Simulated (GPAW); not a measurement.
**A GW chain in GPAW: CdSe (honeycomb monolayer)**

How does a plane-wave GW calculation on CdSe (honeycomb monolayer) run from the first input to the gap?

Calculated with GPAW 26.7.0; LDA and many-body steps on it, plane waves.

## Step 1: The structure

The cell holds 2 atoms: 1 Cd and 1 Se. Its edges and angles: a = 4.176 Å, b = 4.176 Å, c = 11.400 Å, α = 90.0°, β = 90.0°, γ = 120.0°. Vacuum lies along c.

The start is a generated structure, not a measured one.

## Step 2: Relaxation

This step: GPAW 26.7.0; DFT, LDA, plane waves, PAW.

A relaxation at this level of theory: leftover forces would pass straight into the levels.

File run.py:

```python
import json
import numpy as np
from gpaw.mpi import world
from ase import Atoms
from ase.constraints import FixSymmetry
from ase.filters import FrechetCellFilter
from ase.optimize import BFGS
from gpaw import GPAW, PW, FermiDirac

atoms = Atoms(['Cd', 'Se'],
    cell=[[4.1762348936, 0.0000000000, 0.0000000000],
      [-2.0881174468, 3.6167255100, 0.0000000000],
      [0.0000000000, 0.0000000000, 11.4000000000]],
    scaled_positions=[[0.3333333333, 0.6666666667, 0.4824561404],
      [0.6666666667, 0.3333333333, 0.5175438596]],
    pbc=(True, True, False))
atoms.set_constraint(FixSymmetry(atoms))
atoms.calc = GPAW(mode=PW(550),
    xc='LDA',
    kpts={'size': (6, 6, 1), 'gamma': True},
    occupations=FermiDirac(0.02),
    convergence={'density': 1e-5},
    txt='relax.txt')
steps = []
opt = BFGS(FrechetCellFilter(atoms, mask=[1, 1, 0, 0, 0, 1]), logfile='bfgs.log')
opt.attach(lambda: steps.append([atoms.get_potential_energy(), atoms.cell[:], atoms.positions.copy(), atoms.get_forces()]))
converged = opt.run(fmax=0.03, steps=50)
res = {'converged': bool(converged), 'steps': steps, 'cell': atoms.cell[:], 'frac': atoms.get_scaled_positions()}

if world.rank == 0:
    with open('result.json', 'w') as f:
        json.dump(res, f, default=lambda x: x.tolist())
```

On the command line:

```console
$ mpirun -n 4 gpaw python run.py
```

Numbers of over 12 decimals in the logs are rounded to 6 here.

The log of the run:

```text
Step     Time          Energy          fmax
BFGS:    0        -6.136349        1.087461
BFGS:    1        -6.165519        0.732655
BFGS:    2        -6.191842        0.072097
[...]
BFGS:    7        -6.194063        0.062639
BFGS:    8        -6.194364        0.026633
```

Wall time 32 s (4 MPI ranks of Arm Neoverse V1, shared host); peak memory 0.97 GiB.

The steps of the relaxation:

```csv
step,energy less that of the first step (eV),largest force (eV/Å)
1,0.0000,0.1524
2,-0.0292,0.0845
3,-0.0555,0.0383
4,-0.0559,0.0485
5,-0.0560,0.0497
6,-0.0565,0.0485
7,-0.0570,0.0396
8,-0.0577,0.0215
9,-0.0580,0.0058
```

The atoms that moved most (Å):

```csv
atom,dx,dy,dz,length
Cd1,0.000,0.000,0.035,0.035
Se2,0.000,0.000,-0.035,0.035
```

Final coordinates:

```xyz
2
Lattice="4.3011 0.0000 0.0000 -2.1505 3.7248 0.0000 0.0000 0.0000 11.4000" Properties=species:S:1:pos:R:3
Cd    0.0000    2.4832    5.5350
Se    2.1505    1.2416    5.8650
```

## Step 3: Ground state

The ground-state density comes first.

File run.py:

```python
import json
import numpy as np
from gpaw.mpi import world
from ase import Atoms
from gpaw import GPAW, PW, FermiDirac

atoms = Atoms(['Cd', 'Se'],
    cell=[[4.3010644391, 0.0000000000, 0.0000000000],
      [-2.1505322196, 3.7248310676, 0.0000000000],
      [0.0000000000, 0.0000000000, 11.4000000000]],
    scaled_positions=[[0.3333333333, 0.6666666667, 0.4855303897],
      [0.6666666667, 0.3333333333, 0.5144775343]],
    pbc=(True, True, False))
calc = GPAW(mode=PW(450),
    xc='LDA',
    kpts={'size': (9, 9, 1), 'gamma': True},
    occupations=FermiDirac(0.001),
    nbands=-7,
    convergence={'density': 1e-6, 'bands': -3},
    maxiter=100,
    txt='gs.txt')
atoms.calc = calc
res = {'energy': atoms.get_potential_energy()}
kpts = calc.get_ibz_k_points()
res['kpts'] = kpts
res['eigenvalues'] = [calc.get_eigenvalues(kpt=k) for k in range(len(kpts))]
res['n_electrons'] = calc.get_number_of_electrons()
calc.write('gs.gpw')

if world.rank == 0:
    with open('result.json', 'w') as f:
        json.dump(res, f, default=lambda x: x.tolist())
```

On the command line:

```console
$ mpirun -n 4 gpaw python run.py
```

The log of the run:

```text
__  _  _
 | _ |_)|_||  |
 |__||  | ||/\| - 26.7.0

Input parameters:
  mode=PW(ecut=450.000000),
  convergence={'density': 1e-06, 'bands': -3},
  kpts=MonkhorstPack(size=(9, 9, 1), gamma=True),
  maxiter=100,
  nbands=-7,
  occupations=Occupations(name='fermi-dirac', width=0.001, fixmagmom=False),
  xc=XC(name='LDA')
  [... matrices ...]
Diagonalizing LCAO Hamiltonian
Converting LCAO to pw mode

        Cd  Se

Atoms  # Å, Bohr magnetons
|   | symbol |         x |        y |        z |    initial magnetic moments |
| 0 |     Cd | -0.000000 | 2.483221 | 5.535046 | ( 0.0000,  0.0000,  0.0000) |
| 1 |     Se |  2.150532 | 1.241610 | 5.865044 | ( 0.0000,  0.0000,  0.0000) |

Unit cell  # Å
| periodic |         x |        y |         z |   lengths |     angles |
|      yes |  4.301064 | 0.000000 |  0.000000 |  4.301064 |  90.000000 |
|      yes | -2.150532 | 3.724831 |  0.000000 |  4.301064 |  90.000000 |
|       no |  0.000000 | 0.000000 | 11.400000 | 11.400000 | 120.000000 |

Number of symmetries: 6
Symmetry operations  # r_c * U_cc + t_c -> r_c
|   | kind |            matrix            |
| 0 |  σ   |  1, 1, 0,  0,-1, 0,  0, 0, 1 |
| 1 |  E   |  1, 0, 0,  0, 1, 0,  0, 0, 1 |
| 2 |  C3  |  0, 1, 0, -1,-1, 0,  0, 0, 1 |
| 3 |  σ   |  0,-1, 0, -1, 0, 0,  0, 0, 1 |
| 4 |  σ   | -1, 0, 0,  1, 1, 0,  0, 0, 1 |
| 5 |  C3  | -1,-1, 0,  1, 0, 0,  0, 0, 1 |

BZ-sampling:
  Number of BZ points: 81
  Number of IBZ points: 12

  Monkhorst-Pack size: [9, 9, 1]
  Monkhorst-Pack shift: [0, 0, 0]

K-points  # in reciprocal-cell coordinates
|     |                                coordinates |     weight |
|   0 | (  0.00000000,   0.00000000,   0.00000000) | 0.01234568 |
|   1 | (  0.11111111,   0.00000000,   0.00000000) | 0.07407407 |
|   2 | (  0.22222222,  -0.11111111,   0.00000000) | 0.07407407 |
|   3 | (  0.22222222,   0.00000000,   0.00000000) | 0.07407407 |
|   4 | (  0.33333333,  -0.11111111,   0.00000000) | 0.14814815 |
|   5 | (  0.33333333,   0.00000000,   0.00000000) | 0.07407407 |
|   6 | (  0.33333333,   0.33333333,   0.00000000) | 0.02469136 |
|   7 | (  0.44444444,  -0.22222222,   0.00000000) | 0.07407407 |
|   8 | (  0.44444444,  -0.11111111,   0.00000000) | 0.14814815 |
|   9 | (  0.44444444,   0.00000000,   0.00000000) | 0.07407407 |
| ... |                                            |            |
|  11 | (  0.44444444,   0.44444444,   0.00000000) | 0.07407407 |

Plane wave coefficients: 3983
Cutoff: 450.000000 eV

Spin-components: 1 (collinear spins)
Bands:           16
Projectors:      11
Spin-degeneracy: 2
Datatype:        complex128

  Storage: CPU
  Wave functions: 12_119_040 bytes (3_029_760 per core)
  Projectors: 16_663_680 bytes (4_165_920 per core)
  [... matrices ...]
Parallelization:
  kpt:    4
  domain: 1
  band:   1

Density:
  Valence electrons: 18.0
  Components: 1
  Grid points: [24 24 56]
  Charge: 0.0  # |e|

Potential:
  Grid points: [24 24 56]

species:
  Cd:
    name:    Cadmium
    Z:       48.0
    valence: 12
    core:    36
    charge:  0.0  # [|e|]
    compensation charges:
      type: gauss
      rc: 0.38  # [Å]
      lmax: 2
    cutoffs:
      filter: 2.12  # [Å]
      core: 2.62  # [Å]
    projectors
    | kind |    occ | energy [eV] | rcut [Å] |
    |   5s |  2.000 |      -5.950 |    1.191 |
    |   5p |  0.000 |      -1.328 |    1.228 |
    |   4d | 10.000 |     -11.904 |    1.164 |
    |    s |        |      21.261 |    1.191 |
    |    p |        |      25.883 |    1.228 |
    |    d |        |      15.307 |    1.164 |

    Using partial waves for Cd as LCAO basis

  Se:
    name:    Selenium
    Z:       34.0
    valence: 6
    core:    28
    charge:  0.0  # [|e|]
    compensation charges:
      type: gauss
      rc: 0.27  # [Å]
      lmax: 2
    cutoffs:
      filter: 1.77  # [Å]
      core: 2.67  # [Å]
    projectors
    | kind |    occ | energy [eV] | rcut [Å] |
    |   4s |  2.000 |     -17.472 |    0.847 |
    |   4p |  4.000 |      -6.656 |    1.005 |
    |    s |        |       9.739 |    0.847 |
    |    p |        |      20.555 |    1.005 |
    |    d |        |       0.000 |    0.847 |

    Using partial waves for Se as LCAO basis

Reference energy: -218053.140292  # eV

eigensolver:
  PPCG
  Converge bands: -3
  niter=2

density mixing:
  MSR1-Mixer
  Pratt-step length: 0.05
  Maximum mixing coefficient: 0.75
  Old densities: 10
  SVD Regularization: 0.005
  Good broyden scale: 1.0
  Trust region scale: 1.0
  Backstep threshold: 4.0
  History deletion threshold: 6.0
  Fourier metric: weight=20.0, sigma=0.015

occupation numbers:
  Fermi-Dirac:
    width: 0.0010  # eV

poisson solver:
  ecut: 3600.000000  # eV

xc functional:
  name: None

Initialization done in: 0.803 s

convergence criteria:
- Maximum integral of absolute [dens]ity change: 1e-06 electrons / valence electron
- Maximum [total energy] change in last 3 cyles: 0.0005 eV / valence electron
- Maximum integral of absolute [eigenst]ate change: 4e-08 eV^2 / valence electron
maximum number of iterations: 100

SCF iterations
|iter     |     time |      energy | eigst |  dens |
|iter:   1|  |   -6.676659 | +0.70 |       |
|iter:   2|  |   -6.564577 | +0.25 | -1.13 |
|iter:   3|  |   -6.171434 | -0.82 | -1.17 |
|iter:   4|  |   -6.163197 | -2.41 | -1.71 |
|iter:   5|  |   -6.161737 | -3.20 | -2.15 |
|iter:   6|  |   -6.161734c| -4.27 | -2.86 |
|iter:   7|  |   -6.161735c| -5.17 | -3.34 |
|iter:   8|  |   -6.161735c| -5.99 | -3.74 |
|iter:   9|  |   -6.161735c| -6.78 | -4.62 |
|iter:  10|  |   -6.161735c| -7.48c| -5.05 |
|iter:  11|  |   -6.161735c| -7.81c| -5.59 |
|iter:  12|  |   -6.161735c| -8.25c| -6.23c|

Converged in 12 steps
SCF loop duration: 3.895 s (0.325 s/step)
Energy contributions relative to reference atoms: (reference = -218053.140292)
  [... matrices ...]
Energy contributions:
  Kinetic:          17.556651
  Coulomb:         -15.927635
  Zero:              0.057923
  External:          0.000000
  Xc:               -7.848675
  Entropy:          -0.000000
  Spinorbit:         0.000000
  ----------------------------
  Free energy:      -6.161735
  Extrapolated:     -6.161735

dipole moment: (-0.745741, 0.430561, -0.077919)  # |e|*Ang

Fermi level: -2.588
Eigenvalues  # (at kpt = [0.000, 0.000, 0.000])
| band index |      eig [eV] | occ [0-2] |
|          0 |       -15.368 |     2.000 |
|          1 |       -11.081 |     2.000 |
|          2 |       -11.081 |     2.000 |
|          3 |       -10.545 |     2.000 |
|          4 |       -10.545 |     2.000 |
|          5 |       -10.362 |     2.000 |
|          6 |        -4.602 |     2.000 |
|          7 |        -3.083 |     2.000 |
|          8 |        -3.083 |     2.000 |
|          9 |        -1.888 |     0.000 |
|         10 |         1.694 |     0.000 |
|         11 |         2.500 |     0.000 |
|         12 |         3.384 |     0.000 |
|         13 |         3.384 |     0.000 |
|         14 |         4.038 |     0.000 |
|         15 |         5.057 |     0.000 |

Gap: 1.195 eV
Transition (v -> c):
  (s=0, k=0, n=8, [0.00, 0.00, 0.00]) -> (s=0, k=0, n=9, [0.00, 0.00, 0.00])
No difference between direct/indirect transitions
vacuum-level: 2.741  # V
# Writing to gs.gpw (mode='')
  [... matrices ...]
```

Wall time 6.4 s (4 MPI ranks); peak memory 0.72 GiB; 25 s of CPU time.

This step gave:

```
total energy               : -6.162 eV
gap                        : 1.195 eV
k of the valence top       : 0, 0, 0
k of the conduction bottom : 0, 0, 0
least direct gap           : 1.195 eV
```

The gap is direct, at Γ.

## Step 4: Empty states on the mesh, 6×6×1 mesh, 306 bands

The sums over transitions need many empty states on a uniform mesh; this step solves for them.

File run.py:

```python
import json
import numpy as np
from gpaw.mpi import world
from gpaw import GPAW

calc = GPAW('gs.gpw').fixed_density(kpts={'size': (6, 6, 1), 'gamma': True},
    parallel={'domain': 1, 'band': 1},
    txt='nscf.txt')
calc.diagonalize_full_hamiltonian(nbands=306)
calc.write('full.gpw', mode='all')
res = {}
kpts = calc.get_ibz_k_points()
res['kpts'] = kpts
res['eigenvalues'] = [calc.get_eigenvalues(kpt=k) for k in range(len(kpts))]
res['n_electrons'] = calc.get_number_of_electrons()

if world.rank == 0:
    with open('result.json', 'w') as f:
        json.dump(res, f, default=lambda x: x.tolist())
```

On the command line:

```console
$ mpirun -n 4 gpaw python run.py
```

The log of the run:

```text
Diagonalizing LCAO Hamiltonian
Converting LCAO to pw mode
convergence criteria:
- Maximum integral of absolute [eigenst]ate change: 4e-08 eV^2 / valence electron
maximum number of iterations: 100

SCF iterations
|iter     |     time |      energy | eigst |  dens |
|iter:   1|  |             | +0.71 |       |
|iter:   2|  |             | +0.19 |       |
|iter:   3|  |             | -0.92 |       |
[...]
|iter:   8|  |             | -6.17 |       |
|iter:   9|  |             | -7.14 |       |
|iter:  10|  |             | -7.56c|       |
SCF steps: 10
  __  _  _
 | _ |_)|_||  |
 |__||  | ||/\| - 26.7.0

Input parameters:
  mode=PW(ecut=450.000000),
  convergence={'density': 1e-06, 'bands': -3},
  gpts=array([24, 24, 56]),
  kpts=MonkhorstPack(size=(6, 6, 1), gamma=True),
  maxiter=100,
  nbands=16,
  occupations=Occupations(name='fermi-dirac', width=0.001, fixmagmom=False),
  parallel={'domain': 1, 'band': 1},
  xc=XC(name='LDA')
Matrix size: 3945x3945
# Writing to full.gpw (mode='all')
  [... matrices ...]

timing:  # [seconds]
  Total: 111.921  # ━━━━━━━━━━━━━━━━━━━━━━━━━━━━━━━━━━━━━━━━━━━━━━━━━━━━━━━━━
```

Wall time 1.9 min (4 MPI ranks); peak memory 5.2 GiB.

Numbers from this step:

| Item | Value |
| --- | --- |
| gap | 1.195 eV |
| k of the valence top | 0, 0, 0 |
| k of the conduction bottom | 0, 0, 0 |
| least direct gap | 1.195 eV |
| k points computed | 7 |
| lowest point of the top converged band, above the valence top | 79.5081 eV |

On this mesh the gap is 1.195 eV.

## Step 5: Screening and self-energy, 6×6×1 mesh, 137 bands, screening to 48 eV

G0W0 replaces the xc potential by the self-energy, built once from these orbitals. Only a window of levels is corrected, while the sums run over the empty bands that the input names.

This step: G0W0 on LDA, plane waves, PAW.

File run.py:

```python
import json
import numpy as np
from gpaw.mpi import world
from gpaw.response.g0w0 import G0W0

gw = G0W0('full.gpw',
    filename='gw',
    kpts=[0],
    bands=(7, 11),
    ecut=48,
    nbands=137,
    truncation='2D',
    integrate_gamma='sphere',
    q0_correction=True,
    frequencies={'type': 'nonlinear', 'domega0': 0.15, 'omega2': 15.0},
    eta=0.1,
    nblocksmax=True)
gw.calculate()
res = {mode: {k: v for k, v in r.items() if k != 'sigma_eskwn'}
       for mode, r in gw.all_results.items()}

if world.rank == 0:
    with open('result.json', 'w') as f:
        json.dump(res, f, default=lambda x: x.tolist())
```

On the command line:

```console
$ mpirun -n 4 gpaw python run.py
```

The log of the run:

```text
Using integrator: PointIntegrator
NonLinearFrequencyDescriptor(from 0.000 to 60.475 eV, 152 points)
Nonperiodic BCs:  [False False  True]
Using integrator: PointIntegrator
NonLinearFrequencyDescriptor(from 0.000 to 60.475 eV, 152 points)
Nonperiodic BCs:  [False False  True]
Applying analytical 2D correction to W:
    Evaluating Gamma point contribution to W on a 17x17x1 grid
  ___  _ _ _
 |   || | | |
 | | || | | |
 |__ ||_____|
 |___|

BZ k-points: Symmetries present (total): 6

  [... matrices ...]
36 k-points: 6 x 6 x 1 Monkhorst-Pack grid + [1/12,1/12,0.000000]
7 k-points in the irreducible part of the Brillouin zone
       k-points in crystal coordinates                weights
   0:     0.00000000    0.00000000    0.00000000          1/36
   1:     0.16666667    0.00000000    0.00000000          6/36
   2:     0.33333333   -0.16666667    0.00000000          6/36
   3:     0.33333333    0.00000000    0.00000000          6/36
   4:     0.33333333    0.33333333    0.00000000          2/36
   5:     0.50000000    0.33333333    0.00000000         12/36
   6:     0.50000000    0.50000000    0.00000000          3/36

Distributing spins, k-points and bands (1 x 1 x 4) over 1 process
Number of blocks: 4

Quasi particle states:
k-points (IBZ indices): [0]
Band range: (7, 11)
  [... matrices ...]
Computational parameters:
Plane wave cut-off: 48 eV
Number of bands: 137
Coulomb cutoff: 2D
Broadening: 0.1 eV

fxc modes: GW
Kernel: RPA
Using full-frequency real axis integration
Summing all q:

Calculating screened Coulomb potential
2D Coulomb truncation
NonLinearFrequencyDescriptor(from 0.000 to 60.475 eV, 152 points)
Removing empty qpoint cache files...

Calculating chi0 body with:
    Ground state adapter containing:
    Number of spins: 1
    Number of kpoints: 36
    Number of irreducible kpoints: 7
    Number of completely occupied states: 9
    Number of partially occupied states: 9
    Occupied states memory: 4.4296875 M / cpu

    Linear response parametrization:
    q_c: [1.3877787807814457e-17, 1.3877787807814457e-17, 0.0]
    Number of frequency points: 152
    Planewave cutoff: 48.0
    Number of bands: 137
    Number of planewaves: 151
    Broadening (eta): 0.1
    comm.size: 4
    kncomm.size: 1
    blockcomm.size: 4

    Memory estimate of potentially large arrays:
        chi0_wGG: 13.220795 M / cpu
Integrating chi0 body.

Symmetries of q_c:
    Direct symmetries (Uq -> q): 6
    Indirect symmetries (TUq -> q): 6
In total 12 allowed symmetries.

  [... matrices ...]
7 groups of equivalent kpoints. 80.555556% reduction.

Integral kind: spectral function
Integrating chi0 head and wings.

Symmetries of q_c:
    Direct symmetries (Uq -> q): 6
    Indirect symmetries (TUq -> q): 6
In total 12 allowed symmetries.

  [... matrices ...]
7 groups of equivalent kpoints. 80.555556% reduction.

Integral kind: spectral function wings

Calculating chi0 body with:
    Ground state adapter containing:
    Number of spins: 1
    Number of kpoints: 36
    Number of irreducible kpoints: 7
    Number of completely occupied states: 9
    Number of partially occupied states: 9
[... the further q-points ...]

Results:
f:      Occupation numbers
eps:     KS-eigenvalues [eV]
vxc:     KS vxc [eV]
exx:     Exact exchange [eV]
sigma:   Self-energies [eV]
dsigma:  Self-energy derivatives
Z:       Renormalization factors
qp:      QP-energies [eV]

k-point 0 (0): (0.000, 0.000, 0.000)                GW
band       f     eps     vxc     exx   sigma  dsigma       Z      qp
                                                                   GW
   7   1.000  -3.083 -18.080 -20.203   1.595  -0.388   0.720  -3.463
   8   1.000  -3.083 -18.080 -20.203   1.595  -0.388   0.720  -3.463
   9   0.000  -1.888 -13.175  -9.149  -2.313  -0.358   0.737  -0.626
  10   0.000   1.694  -5.537  -2.905  -1.912  -0.301   0.769   2.248
```

Elapsed: 44 s, on 4 MPI ranks; peak memory 1.7 GiB; 3 min of CPU time.

This step gave:

```
G0W0 gap on the points computed              : 2.837 eV
least direct G0W0 gap on the computed points : 2.837 eV
Z at the valence top                         : 0.7203
Z at the conduction bottom                   : 0.7366
starting gap on the mesh                     : 1.195 eV
k of the valence top                         : 0, 0, 0
k of the conduction bottom                   : 0, 0, 0
```

The gap on the mesh goes from 1.19 eV to 2.84 eV, a correction of +1.64 eV.

Limits: finite bands, cutoff and mesh; no spin-orbit coupling. v1 is the top filled band, c1 the lowest empty one. Levels before and after the correction, in eV, zero at the valence-band top of each column:

```csv
,conduction bottom,valence top
Kohn-Sham,1.19,0.00
G0W0,2.84,0.00
```

```csv
,level,energy (eV)
Kohn-Sham,Γ v2-v1,0.000
Kohn-Sham,Γ c1,1.195
Kohn-Sham,Γ c2,4.777
G0W0,Γ v2-v1,0.000
G0W0,Γ c1,2.837
G0W0,Γ c2,5.711
```

## Step 6: Where the time went

Times are wall times on 4 MPI ranks of Arm Neoverse V1, shared host, good to a factor of about two.

```csv
step,time,share,memory (GiB)
relaxation,32 s,16 %,0.97
ground state,6.4 s,3 %,0.72
empty states on the mesh,1.9 min,58 %,5.2
screening and self-energy,44 s,22 %,1.7
```

## Step 7: Summary of results

| Quantity | Value |
| --- | --- |
| LDA gap | 1.19 eV, direct |
| G0W0 gap on the mesh | 2.84 eV |
| GW settings | 6×6×1 mesh, 137 bands, screening to 48 eV, full frequency, Hilbert transform |
| known limits | not at the basis limit; no spin-orbit coupling |

**Reading.** G0W0 moves the gap on the mesh from 1.19 eV to 2.84 eV (+1.64 eV), with Z of 0.72 and 0.74 at the edges. Only 1 of the mesh's irreducible points was corrected, so a valley elsewhere could overtake. The dearest step here is «empty states on the mesh». Bands and cutoff are finite, so the gap is not at the basis limit. The miss can reach some tenths of an eV and take either sign; the mesh is an error of its own. These stock PAW sets were not made for GW; the filled d or f shell of Se lies in the frozen core, which bears on start and correction. In the G0W0 run levels were corrected at 1 k point alone, so a gap called «on the mesh» is the least over those, and an edge elsewhere would be missed. The many-body steps are scalar-relativistic: spin-orbit coupling is not in them.

[Paths, hosts, dates, memory and timing lines, banners, echoed tables and standing remarks are left out of the program output.]

[Logs are printed without paths, hosts, clocks, repeated set-up lines and the standing remarks that a program may print on its own settings, such as how far it seeks lower states.]

[Runs of the session that timed out or met a known fault of the program may be left out.]

[Hosts, paths, dates, database ids (printed as entryN), source tags and the programs' standing remarks are cut or masked in the printed files.]
